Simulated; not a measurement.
## antimonene bilayer, AA: dipole of the cell against applied field, fitted and tested on a withheld row

System: antimonene bilayer, AA, 4 Sb in the cell. Cell as run: a = 4.080, b = 4.080, c = 24.273 Å, angles 90.0, 90.0, 120.0°, 4 atoms. From the study “Antimonene bilayer (AA) in a perpendicular field”.

Method: plane-wave DFT, PBE-D3(BJ), built-in PAW; response to a field along the normal, atoms held. Semilocal functionals give gaps that are too small, and excitons are not included. The field series itself is without spin-orbit coupling.

Computed values, one withheld:

```
applied field (V/Å)  dipole of the cell (e·Å)
              -0.25                   -0.1781
              -0.03                   -0.0214
                  0                    0.0000
               0.03                    0.0214
               0.15                         ?
               0.25                    0.1781
```

**Question.** Fit the rows given and predict the dipole of the cell at applied field = 0.15 V/Å.

**Law.** In a weak field the induced dipole is proportional to the field, so the points should lie on a straight line whose intercept is the permanent dipole. In symbols, p = c0 + c1 F, with dipole of the cell in e·Å.

**Fit.** Least squares on 5 rows: the means are 0 for F and 0 for the value; the sums about the means are Sxx = 0.1268 and Sxy = 0.090334. So c1 = Sxy/Sxx = 0.712413 and c0 = 0 − c1 × 0 = 0.

```
applied field (V/Å)  computed       fit  computed − fit
              -0.25   -0.1781  -0.17810         0.00000
              -0.03   -0.0214  -0.02137        -0.00003
                  0    0.0000   0.00000         0.00000
               0.03    0.0214   0.02137         0.00003
               0.25    0.1781   0.17810         0.00000
```

The slope, 0.712 e Å²/V, is the response of the cell; times 14.40 eV Å it is a polarisability volume α of 10.3 Å³. Over the cell's area of 14.42 Å², 4πα/A = 8.94 Å, which in a slab model is d (1 − 1/ε).

**Prediction.** At applied field = 0.15 V/Å the law predicts 0.10686 e·Å. The computed value is 0.1068 e·Å, within one unit of its last digit of the prediction. The row lies between fitted rows, so this is an interpolation. The miss is of the size of the rounding of the printed values.

Measured cost of this study's runs, whether or not they are used above (PBE-D3(BJ), Sb, 4 atoms, k-mesh 12×12×1, cutoff 420 eV), all on 4 threads of Arm Neoverse V2, shared host:

| run | runs | wall time |
| --- | --- | --- |
| SCF, bands and DOS | 2 | 19 to 20 s each |
| SCF and bands | 4 | 13 to 14 s each |

[Logs are printed without paths, hosts, clocks, repeated set-up lines and the standing remarks that a program may print on its own settings, such as how far it seeks lower states.]

[Hosts, paths, dates, database ids (printed as entryN), source tags and the programs' standing remarks are cut or masked in the printed files.]

[Maps of the electrostatic potential energy from the program leave out the sawtooth potential of an applied field or a dipole correction, so their vacuum need not be flat; planar profiles and work functions include it.]
